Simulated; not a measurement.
Records of electronic-structure calculations.

```
Is Pd-Au-Pd stack of (100) layers a stable metal?
1.0
     2.74018    0.00000    0.00000
     0.00000    2.74018    0.00000
     0.00000    0.00000   31.96000
Pd Au
2 1
Direct
  0.00000 0.00000 0.16985
  0.00000 0.00000 0.30198
  0.50000 0.50000 0.23592
# method: DFT PBE, scalar-relativistic, plane waves, PAW
# program: unnamed code
# settings of one run: cutoff 420 eV, 6×6×1 k-mesh, Methfessel-Paxton occupations, smearing width 0.2 eV, 2×2×1 q-mesh
# cost: 6 runs, 21 min in all on 4 threads of Arm Neoverse V1, shared host (the runs of this entry)
# notes: Values taken over the cell’s volume include its vacuum. The program’s warnings: eigensolver not converged, symmetry narrowed by fft grid and vibrations at or below zero. No spin–orbit coupling, which matters for Au. The structure is a hand-built model. The structure was built by hand as an ordered model, and its stability against other phases was not tested.
# phonon run of the rows without a label of their own: PBE, q 2×2×1, k 6×6×1
# softest mode on the q mesh: 52.6 cm⁻¹ at q = (0, 0, 0)
# highest frequency, solved or plainly interpolated: 186 cm⁻¹
```

[Logs are printed without paths, hosts, clocks, repeated set-up lines and the standing remarks that a program may print on its own settings, such as how far it seeks lower states.]

[Hosts, paths, dates, database ids (printed as entryN), source tags and the programs' standing remarks are cut or masked in the printed files.]
